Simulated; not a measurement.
# Ag(111) with 4 layers of random Ag-Li, 2x2: scattering by chemical disorder

Aim: the residual resistivity of a random alloy, from Ag(111) with 4 layers of random Ag-Li, 2x2 and longer regions.

Method: plane-wave DFT, PBE, PAW files; ballistic transport by layer matching (Landauer), zero bias; PAW set soft_1.

## Step 1: The structure

The cell holds 40 atoms: 28 Ag and 12 Li. Cell: a = 5.779 Å, b = 5.779 Å, c = 23.651 Å, α = 93.5°, β = 86.5°, γ = 120.0°. It derives from Ag. Regions: lead, 24 atoms (24 Ag); scattering region, 16 atoms (12 Li and 4 Ag). The structure is stacked along c, and the current runs across the ab planes.

## Step 2: With 4 alloy layers

In 4 layers a share of 0.75 of the sites is given to Li at random. The layers about the cell's end stay perfect and serve as the lead. Disorder leaves little or no symmetry, which makes such runs dear. Energies from -0.05 to 0.05 eV in steps of 0.05 eV are too few for the program's thermal sum, so it prints no conductance; for a metal the transmission near the Fermi level serves, at a fraction of the cost.

Contents of input.yaml:

```yaml
crystal:
  lattice:
    - [5.7787594586, 0.0, 0.0]
    - [-2.8893797293, 5.0045524935, 0.0]
    - [1.4446898646, -0.8340920822, 23.5916866996]
  atoms:
    - { symbol: Ag, position: [0.9916666667, 0.0083333333, 0.05] }
    - { symbol: Ag, position: [0.9916666667, 0.5083333333, 0.05] }
    - { symbol: Ag, position: [0.4916666667, 0.0083333333, 0.05] }
    - { symbol: Ag, position: [0.4916666667, 0.5083333333, 0.05] }
    - { symbol: Ag, position: [0.1416666667, 0.3583333333, 0.15] }
    - { symbol: Ag, position: [0.1416666667, 0.8583333333, 0.15] }
    - { symbol: Ag, position: [0.6416666667, 0.3583333333, 0.15] }
    - { symbol: Ag, position: [0.6416666667, 0.8583333333, 0.15] }
    - { symbol: Ag, position: [0.2916666667, 0.2083333333, 0.25] }
    - { symbol: Ag, position: [0.2916666667, 0.7083333333, 0.25] }
    - { symbol: Ag, position: [0.7916666667, 0.2083333333, 0.25] }
    - { symbol: Ag, position: [0.7916666667, 0.7083333333, 0.25] }
    - { symbol: Li, position: [0.9416666667, 0.0583333333, 0.35] }
    - { symbol: Ag, position: [0.9416666667, 0.5583333333, 0.35] }
    - { symbol: Li, position: [0.4416666667, 0.0583333333, 0.35] }
    - { symbol: Li, position: [0.4416666667, 0.5583333333, 0.35] }
    - { symbol: Li, position: [0.0916666667, 0.4083333333, 0.45] }
    - { symbol: Ag, position: [0.0916666667, 0.9083333333, 0.45] }
    - { symbol: Li, position: [0.5916666667, 0.4083333333, 0.45] }
    - { symbol: Li, position: [0.5916666667, 0.9083333333, 0.45] }
    - { symbol: Li, position: [0.2416666667, 0.2583333333, 0.55] }
    - { symbol: Li, position: [0.2416666667, 0.7583333333, 0.55] }
    - { symbol: Ag, position: [0.7416666667, 0.2583333333, 0.55] }
    - { symbol: Li, position: [0.7416666667, 0.7583333333, 0.55] }
    - { symbol: Li, position: [0.8916666667, 0.1083333333, 0.65] }
    - { symbol: Li, position: [0.8916666667, 0.6083333333, 0.65] }
    - { symbol: Ag, position: [0.3916666667, 0.1083333333, 0.65] }
    - { symbol: Li, position: [0.3916666667, 0.6083333333, 0.65] }
    - { symbol: Ag, position: [0.0416666667, 0.4583333333, 0.75] }
    - { symbol: Ag, position: [0.0416666667, 0.9583333333, 0.75] }
    - { symbol: Ag, position: [0.5416666667, 0.4583333333, 0.75] }
    - { symbol: Ag, position: [0.5416666667, 0.9583333333, 0.75] }
    - { symbol: Ag, position: [0.1916666667, 0.3083333333, 0.85] }
    - { symbol: Ag, position: [0.1916666667, 0.8083333333, 0.85] }
    - { symbol: Ag, position: [0.6916666667, 0.3083333333, 0.85] }
    - { symbol: Ag, position: [0.6916666667, 0.8083333333, 0.85] }
    - { symbol: Ag, position: [0.8416666667, 0.1583333333, 0.95] }
    - { symbol: Ag, position: [0.8416666667, 0.6583333333, 0.95] }
    - { symbol: Ag, position: [0.3416666667, 0.1583333333, 0.95] }
    - { symbol: Ag, position: [0.3416666667, 0.6583333333, 0.95] }
kpoints:
  mp_grid: { grid: [4, 4, 1] }
hamiltonian:
  xc: pbe
  pseudopotentials: { kind: paw, paw: { folder: soft_1 } }
scf:
  occupations: { method: fermi_dirac, width: 0.1 }
output:
  transmission: { leads: [[0, 4]], kmesh: [8, 8], e_range: [-0.05, 0.05], de: 0.05 }
  write_potential: true
  write_density: true
  volumetric_format: npy
```

Launch:

```bash
dft run input.yaml --threads 4 --pin off --max-ram 15360MiB --backend cpu --events-out ev --progress --plain --runs-dir out
```

Numbers of over 12 decimals in the logs are rounded to 6 here.

The program printed:

```text
Engine: dft, x86_64-unknown-linux-gnu
Pseudopotentials: kind: paw
Pseudopotential: Ag, paw, valence charge 19, recommended cutoff 420 eV (normal), soft_1/Ag.paw
Pseudopotential: Li, paw, valence charge 3, recommended cutoff 420 eV (normal), soft_1/Li.paw
Functional definition: PBE
  parameter kappa = 0.804
  parameter beta = 0.066725
  exchange = pbe_x(kappa = kappa, mu = beta*pi^2/3)
  correlation = pbe_c(beta = beta)
Crystal: 40 atoms, lattice volume = 682.274 Å³
Basis set: ecut = 420 eV, 13363 PW (Γ)
Bands: 341, of which v1, the nominal top of the filled ones, is band 284 counted from 1 (283 counted from 0)
Symmetry: 2 space group operations
Space group: C2 (ITA 5), of the structure as read, at distance tolerance 8.8e-5 Å
k-points: 7 of 16 (time reversal used)
Non-local potential: Ag, projectors of the file, l = 0: 3, l = 1: 2, l = 2: 2, l = 3: 1
Non-local potential: Li, projectors of the file, l = 0: 3, l = 1: 2, l = 2: 1
PAW form: soft (Blöchl's): semilocal exchange-correlation on the pseudo side does not see the compensation charge
PAW one-centre angular grid: Ag, 590 points (default); XC on 64 Gauss nodes
PAW one-centre angular grid: Li, 110 points (default); XC on 96 Gauss nodes
Initial density: superposition of atomic densities (chi_scale 0.1, normalization cell, long waves of neutral atoms (reshape's long-wave potential 8.16 eV rms, cloud 2.73 Å wide))
Initial wavefunctions: pseudopotential atomic-orbital guess
Functional: x = pbe(κ = 0.804, μ = 0.219515), c = pbe(β = 0.066725)
SCF iter   1: F=—  HF=-215019.138113 eV  |F-HF|=—  |Δ(HF+E_count)|=         —  Δρ=8.03e-2  dr2=5.49e2  ethr=3.10e-3  ⟨swp⟩=4.3  Hψ=7109  notcnv=0  defer=170
preconditioner: auto → Kerker (q_TF=auto, 2.646 Å⁻¹)  [metal: Δε(μ)=0.013 eV  Ē_g=7.681 eV  σ=0.100 eV  W_gap=0.03  n_scr=228 (ndim 8)  ℏωp=25.4 eV  f_vac=0.000  D(μ)=15.17/eV (n_scr^D=86)]
SCF iter   2: F=—  HF=-215002.755686 eV  |F-HF|=—  |Δ(HF+E_count)|=    1.64e1  Δρ=2.96e-2  dr2=2.43e2  ethr=3.10e-3  ⟨swp⟩=2.0  Hψ=4028  notcnv=0  defer=227
SCF iter   3: F=—  HF=-214997.178470 eV  |F-HF|=—  |Δ(HF+E_count)|=    5.58e0  Δρ=1.18e-2  dr2=6.12e1  ethr=3.10e-3  ⟨swp⟩=2.0  Hψ=2860  notcnv=0  defer=247
SCF iter   4: F=—  HF=-214995.879515 eV  |F-HF|=—  |Δ(HF+E_count)|=    1.30e0  Δρ=5.91e-3  dr2=3.03e-1  ethr=3.10e-3  ⟨swp⟩=2.0  Hψ=3014  notcnv=0  defer=247
SCF iter   5: F=—  HF=-214995.821892 eV  |F-HF|=—  |Δ(HF+E_count)|=   5.76e-2  Δρ=1.78e-3  dr2=6.19e-1  ethr=5.33e-5  ⟨swp⟩=2.3  Hψ=3132  notcnv=0  defer=238
SCF iter   6: F=—  HF=-214995.808594 eV  |F-HF|=—  |Δ(HF+E_count)|=   1.33e-2  Δρ=8.92e-4  dr2=1.89e-2  ethr=5.33e-5  ⟨swp⟩=1.0  Hψ=2149  notcnv=0  defer=238
SCF iter   7: F=—  HF=-214995.809033 eV  |F-HF|=—  |Δ(HF+E_count)|=   4.39e-4  Δρ=3.65e-4  dr2=2.24e-2  ethr=3.33e-6  ⟨swp⟩=1.1  Hψ=2151  notcnv=0  defer=238
SCF iter   8: F=—  HF=-214995.808421 eV  |F-HF|=—  |Δ(HF+E_count)|=   6.12e-4  Δρ=1.23e-4  dr2=2.47e-4  ethr=3.33e-6  ⟨swp⟩=1.0  Hψ=2149  notcnv=0  defer=238
SCF iter   9: F=—  HF=-214995.808399 eV  |F-HF|=—  |Δ(HF+E_count)|=   2.15e-5  Δρ=6.48e-5  dr2=1.07e-4  ethr=4.35e-8  ⟨swp⟩=2.0  Hψ=3330  notcnv=0  defer=238
SCF iter  10: F=—  HF=-214995.808421 eV  |F-HF|=—  |Δ(HF+E_count)|=   2.13e-5  Δρ=2.33e-5  dr2=4.51e-5  ethr=1.89e-8  ⟨swp⟩=2.0  Hψ=3573  notcnv=0  defer=238
SCF iter  11: F=—  HF=-214995.808556 eV  |F-HF|=—  |Δ(HF+E_count)|=   1.35e-4  Δρ=8.02e-6  dr2=7.82e-7  ethr=7.93e-9  ⟨swp⟩=1.0  Hψ=2348  notcnv=0  defer=238
SCF iter  12: F=-214995.808556 eV  HF=-214995.808556 eV  |F-HF|=6.16e-8  |Δ(HF+E_count)|=   6.34e-9  Δρ=2.87e-6  dr2=9.49e-8  ethr=1.76e-11  ⟨swp⟩=8.9  Hψ=10586  notcnv=0
SCF 1 converged in 12 iterations: F = -214995.808556 eV  dr2 = 9.49e-8
  greatest PAW one-centre occupation: 1.001 electrons in one spin orbital (limit 2), on the Ag atom at site 22 (counted from 0), in its partial waves of l = 0
transmission: 108 of 1020 steps passed
transmission: 207 of 1020 steps passed
[...]
transmission: 1020 of 1020 steps passed
SCF converged after 12 iterations
Free energy (F): -214995.808556 eV
Harris-Foulkes:  -214995.808556 eV  (|F-HF|=6.16e-8)
Internal energy: -214995.310048 eV  (E = F + TS)
E sigma→0 (E₀):  -214995.559302 eV
Entropy (-TS):   -0.498508 eV (-12.463 meV/atom)
Fermi energy:    12.498928 eV
--- Per-component energies (eV) ---
  E_band       = -9810.454164
  E_kinetic    = 13293.019280
  E_local      = -234927.891691  (includes V_loc(G=0)·N_el)
  E_nonlocal   = 647.592410
  E_hartree    = 115580.983754
  E_xc         = -4560.236083
  E_vxc        = -5774.764391  (∫ρ·V_xc dr)
  E_paw        = -111037.343861  (= ΣΔE_a)
  E_vpaw       = -14210.488053  (= ΣTr[D̂ρ^β])
  E_aug_tail   = 0.013713  (compensation charges beyond the density's cutoff)
  E_ewald      = 6008.552428
  E_smearing   = -0.498508  (= −TS)
  E_closure    = -0.000000  (closes the sum)
  Σ components = -214995.808556   (vs F -214995.808556, Δ=0.00e0)
--- Band table (eV; the first three rows and the last of 7) ---
  k-point 0: bands = [... 280 lower, 12.6246, 12.6448, 12.8304, 12.8565, 12.9577, 13.0924, 13.1370, 13.3212, ... 53 higher]
  k-point 1: bands = [... 280 lower, 12.1746, 12.2068, 12.2751, 12.4048, 12.4794, 12.5651, 12.8254, 12.9098, ... 53 higher]
  k-point 2: bands = [... 280 lower, 12.0519, 12.1090, 12.2103, 12.2601, 12.5596, 12.6038, 12.7825, 12.8851, ... 53 higher]
  k-point 6: bands = [... 280 lower, 12.0842, 12.1253, 12.1387, 12.1987, 12.5901, 12.7192, 12.7660, 12.8227, ... 53 higher]
--- Transmission ---
  basis      : 253 plane waves across, 30 finite elements along
  points     : 34, standing for a mesh of 8 x 8
  energies   : 3 from -0.050000 to 0.050000 eV about the Fermi level, 0.050000 eV apart; the leads are filled to 0.000000 eV, and channels, transmission and decay are at 0.000000 eV
  crystal 0  : Ag4, at the sites [0, 4], period 2.3592 Å, over 14.16 Å; its Hamiltonian steps by up to 10.0 meV
    offset         : up to 0.0000 Å between an atom of the period and one for which it stands
    channels       : 3.234375e0 a spin
    conductance    : none, the energies end too early or step too widely for 300 K: set another output.transmission.e_range or a lower de, or, where they end at an eighth of basis.ecutwfc, a higher one
  junction   : crystal 0 to crystal 0, 0.70 to 21.93 Å
    transmission   : 2.510914e0 a spin
    conductance    : none, the energies end too early or step too widely for 300 K: set another output.transmission.e_range or a lower de, or, where they end at an eighth of basis.ecutwfc, a higher one
```

It took 3.9 min on 4 threads of Intel Xeon Platinum 8488C (Sapphire Rapids), shared host; peak memory 4.6 GiB; 13 min of CPU time.

The column dr2 measures how far the density is from self-consistency, as an energy; F and HF (Harris–Foulkes) agree once it is small.

This step gave:

- free energy: -214995.8086 eV
- energy at zero smearing: -214995.5593 eV
- Fermi energy: 12.50 eV
- cell area: 28.92 Å²
- transmission per spin nearest the Fermi level: 2.511
- open channels per spin nearest the Fermi level: 3.234
- step of the lead's potential: 10 meV

Per spin. The transmission, zone mean by energy, zero at the Fermi level:

```csv
energy (eV),"transmission, zone mean"
-0.0500,2.45
0.0000,2.51
0.0500,2.54
```

Per spin. The open channels, zone mean, lead stays at 3.23 for energy from -0.05 to 0.05 eV.

Transmission over k1 and k2. At 0.0000 eV from the Fermi level.

Ten even steps from '_' (0.89) to '@' (2.94):
```
%%%%####@@%%%%%%
####@@**@@##%%%%
%%##********##%%
@@@@@@**__**@@@@
%%%%##********##
##%%%%##@@**@@##
%%%%%%%%@@####%%
%%%%##%%@@%%##%%
```
Columns: k1 (b1) from -0.5 to 0.375; rows upwards: k2 (b2) from -0.5 to 0.375.

Open channels over k1 and k2. At 0.0000 eV from the Fermi level.

Ten even steps from '_' (3.00) to '@' (4.00):
```
__@@____@@______
____@@__@@______
________________
@@@@@@______@@@@
________________
________@@__@@__
________@@____@@
@@______@@______
```
Columns: k1 (b1) from -0.5 to 0.375; rows upwards: k2 (b2) from -0.5 to 0.375.

Over the solved energies the transmission per spin lies between 2.45 and 2.54, out of 3.23 channels of the lead on average (up to 3.23).

## Step 3: With 8 alloy layers

In 8 layers a share of 0.75 of the sites is given to Li at random. A fresh draw is used; the growth of the resistance with length is what counts.

System of this step: Ag(111) with 8 layers of random Ag-Li, 2x2. The cell holds 56 atoms: 32 Ag and 24 Li. Its edges and angles: a = 5.779 Å, b = 5.779 Å, c = 33.070 Å, α = 87.5°, β = 92.5°, γ = 120.0°. It derives from Ag. Regions: lead, 24 atoms (24 Ag); scattering region, 32 atoms (8 Ag and 24 Li). The structure is stacked along c, and the current runs across the ab planes.

Contents of input.yaml:

```yaml
crystal:
  lattice:
    - [5.7787594586, 0.0, 0.0]
    - [-2.8893797293, 5.0045524935, 0.0]
    - [-1.4446898646, 0.8340920822, 33.0283613795]
  atoms:
    - { symbol: Ag, position: [0.005952381, 0.994047619, 0.0357142857] }
    - { symbol: Ag, position: [0.005952381, 0.494047619, 0.0357142857] }
    - { symbol: Ag, position: [0.505952381, 0.994047619, 0.0357142857] }
    - { symbol: Ag, position: [0.505952381, 0.494047619, 0.0357142857] }
    - { symbol: Ag, position: [0.1845238095, 0.3154761905, 0.1071428571] }
    - { symbol: Ag, position: [0.1845238095, 0.8154761905, 0.1071428571] }
    - { symbol: Ag, position: [0.6845238095, 0.3154761905, 0.1071428571] }
    - { symbol: Ag, position: [0.6845238095, 0.8154761905, 0.1071428571] }
    - { symbol: Ag, position: [0.3630952381, 0.1369047619, 0.1785714286] }
    - { symbol: Ag, position: [0.3630952381, 0.6369047619, 0.1785714286] }
    - { symbol: Ag, position: [0.8630952381, 0.1369047619, 0.1785714286] }
    - { symbol: Ag, position: [0.8630952381, 0.6369047619, 0.1785714286] }
    - { symbol: Ag, position: [0.0416666667, 0.9583333333, 0.25] }
    - { symbol: Li, position: [0.0416666667, 0.4583333333, 0.25] }
    - { symbol: Li, position: [0.5416666667, 0.9583333333, 0.25] }
    - { symbol: Li, position: [0.5416666667, 0.4583333333, 0.25] }
    - { symbol: Li, position: [0.2202380952, 0.2797619048, 0.3214285714] }
    - { symbol: Li, position: [0.2202380952, 0.7797619048, 0.3214285714] }
    - { symbol: Li, position: [0.7202380952, 0.2797619048, 0.3214285714] }
    - { symbol: Ag, position: [0.7202380952, 0.7797619048, 0.3214285714] }
    - { symbol: Li, position: [0.3988095238, 0.1011904762, 0.3928571429] }
    - { symbol: Li, position: [0.3988095238, 0.6011904762, 0.3928571429] }
    - { symbol: Li, position: [0.8988095238, 0.1011904762, 0.3928571429] }
    - { symbol: Ag, position: [0.8988095238, 0.6011904762, 0.3928571429] }
    - { symbol: Li, position: [0.0773809524, 0.9226190476, 0.4642857143] }
    - { symbol: Li, position: [0.0773809524, 0.4226190476, 0.4642857143] }
    - { symbol: Ag, position: [0.5773809524, 0.9226190476, 0.4642857143] }
    - { symbol: Li, position: [0.5773809524, 0.4226190476, 0.4642857143] }
    - { symbol: Li, position: [0.255952381, 0.244047619, 0.5357142857] }
    - { symbol: Li, position: [0.255952381, 0.744047619, 0.5357142857] }
    - { symbol: Li, position: [0.755952381, 0.244047619, 0.5357142857] }
    - { symbol: Li, position: [0.755952381, 0.744047619, 0.5357142857] }
    - { symbol: Ag, position: [0.4345238095, 0.0654761905, 0.6071428571] }
    - { symbol: Li, position: [0.4345238095, 0.5654761905, 0.6071428571] }
    - { symbol: Ag, position: [0.9345238095, 0.0654761905, 0.6071428571] }
    - { symbol: Li, position: [0.9345238095, 0.5654761905, 0.6071428571] }
    - { symbol: Li, position: [0.1130952381, 0.8869047619, 0.6785714286] }
    - { symbol: Li, position: [0.1130952381, 0.3869047619, 0.6785714286] }
    - { symbol: Li, position: [0.6130952381, 0.8869047619, 0.6785714286] }
    - { symbol: Li, position: [0.6130952381, 0.3869047619, 0.6785714286] }
    - { symbol: Li, position: [0.2916666667, 0.2083333333, 0.75] }
    - { symbol: Li, position: [0.2916666667, 0.7083333333, 0.75] }
    - { symbol: Ag, position: [0.7916666667, 0.2083333333, 0.75] }
    - { symbol: Ag, position: [0.7916666667, 0.7083333333, 0.75] }
    - { symbol: Ag, position: [0.4702380952, 0.0297619048, 0.8214285714] }
    - { symbol: Ag, position: [0.4702380952, 0.5297619048, 0.8214285714] }
    - { symbol: Ag, position: [0.9702380952, 0.0297619048, 0.8214285714] }
    - { symbol: Ag, position: [0.9702380952, 0.5297619048, 0.8214285714] }
    - { symbol: Ag, position: [0.1488095238, 0.8511904762, 0.8928571429] }
    - { symbol: Ag, position: [0.1488095238, 0.3511904762, 0.8928571429] }
    - { symbol: Ag, position: [0.6488095238, 0.8511904762, 0.8928571429] }
    - { symbol: Ag, position: [0.6488095238, 0.3511904762, 0.8928571429] }
    - { symbol: Ag, position: [0.3273809524, 0.1726190476, 0.9642857143] }
    - { symbol: Ag, position: [0.3273809524, 0.6726190476, 0.9642857143] }
    - { symbol: Ag, position: [0.8273809524, 0.1726190476, 0.9642857143] }
    - { symbol: Ag, position: [0.8273809524, 0.6726190476, 0.9642857143] }
kpoints:
  mp_grid: { grid: [4, 4, 1] }
hamiltonian:
  xc: pbe
  pseudopotentials: { kind: paw, paw: { folder: soft_1 } }
scf:
  occupations: { method: fermi_dirac, width: 0.1 }
output:
  transmission: { leads: [[0, 4]], kmesh: [8, 8], e_range: [-0.05, 0.05], de: 0.05 }
  write_potential: true
  write_density: true
  volumetric_format: npy
```

The program printed:

```text
[...]
Crystal: 56 atoms, lattice volume = 955.184 Å³
Basis set: ecut = 420 eV, 18759 PW (Γ)
Bands: 408, of which v1, the nominal top of the filled ones, is band 340 counted from 1 (339 counted from 0)
Symmetry: 1 space group operations
[...]
k-points: 10 of 16 (time reversal used)
[...]
SCF iter   1: F=—  HF=-247851.198229 eV  |F-HF|=—  |Δ(HF+E_count)|=         —  Δρ=8.37e-2  dr2=1.30e3  ethr=3.10e-3  ⟨swp⟩=4.7  Hψ=12563  notcnv=0  defer=284
[...]
SCF iter  12: F=-247816.302425 eV  HF=-247816.302425 eV  |F-HF|=3.10e-8  |Δ(HF+E_count)|=   1.01e-7  Δρ=1.36e-6  dr2=4.74e-8  ethr=1.47e-11  ⟨swp⟩=10.1  Hψ=18958  notcnv=0
SCF 1 converged in 12 iterations: F = -247816.302425 eV  dr2 = 4.74e-8
[...]
transmission: 141 of 1394 steps passed
transmission: 282 of 1394 steps passed
[...]
transmission: 1394 of 1394 steps passed
SCF converged after 12 iterations
Free energy (F): -247816.302425 eV
[...]
Internal energy: -247815.594946 eV  (E = F + TS)
E sigma→0 (E₀):  -247815.948686 eV
Entropy (-TS):   -0.707479 eV (-12.634 meV/atom)
Fermi energy:    10.446451 eV
[...]
--- Band table (eV; the first three rows and the last of 10) ---
  k-point 0: bands = [... 336 lower, 10.6024, 10.7072, 10.7650, 10.8915, 10.9017, 10.9451, 10.9861, 11.0940, ... 64 higher]
  k-point 1: bands = [... 336 lower, 10.2479, 10.2919, 10.3644, 10.3993, 10.4523, 10.5387, 10.6060, 10.6302, ... 64 higher]
  k-point 2: bands = [... 336 lower, 10.1245, 10.1526, 10.1965, 10.2725, 10.3469, 10.4320, 10.4726, 10.5485, ... 64 higher]
  k-point 9: bands = [... 336 lower, 10.0715, 10.1101, 10.2616, 10.3044, 10.3302, 10.4039, 10.5771, 10.6177, ... 64 higher]
--- Transmission ---
  basis      : 253 plane waves across, 41 finite elements along
  points     : 34, standing for a mesh of 8 x 8
[...]
channels       : 3.234375e0 a spin
[...]
junction   : crystal 0 to crystal 0, 0.70 to 31.37 Å
    transmission   : 2.206234e0 a spin
[...]
```

Wall time 5.8 min (4 threads); peak memory 7.4 GiB; 20 min of CPU time.

Numbers from this step:

```
free energy                                   : -247816.3024 eV
energy at zero smearing                       : -247815.9487 eV
Fermi energy                                  : 10.45 eV
transmission per spin nearest the Fermi level : 2.206
step of the lead's potential                  : 6.2 meV
```

Per spin. Table of transmission, zone mean by energy, zero at the Fermi level:

```
energy (eV)  transmission, zone mean
    -0.0500                     2.22
     0.0000                     2.21
     0.0500                     2.24
```

Over the solved energies the transmission per spin lies between 2.21 and 2.24, out of 3.27 channels of the lead on average (up to 3.33).

(Part 1 of 2 ends here.)

[Logs are printed without paths, hosts, clocks, repeated set-up lines and the standing remarks that a program may print on its own settings, such as how far it seeks lower states.]

[Hosts, paths, dates, database ids (printed as entryN), source tags and the programs' standing remarks are cut or masked in the printed files.]
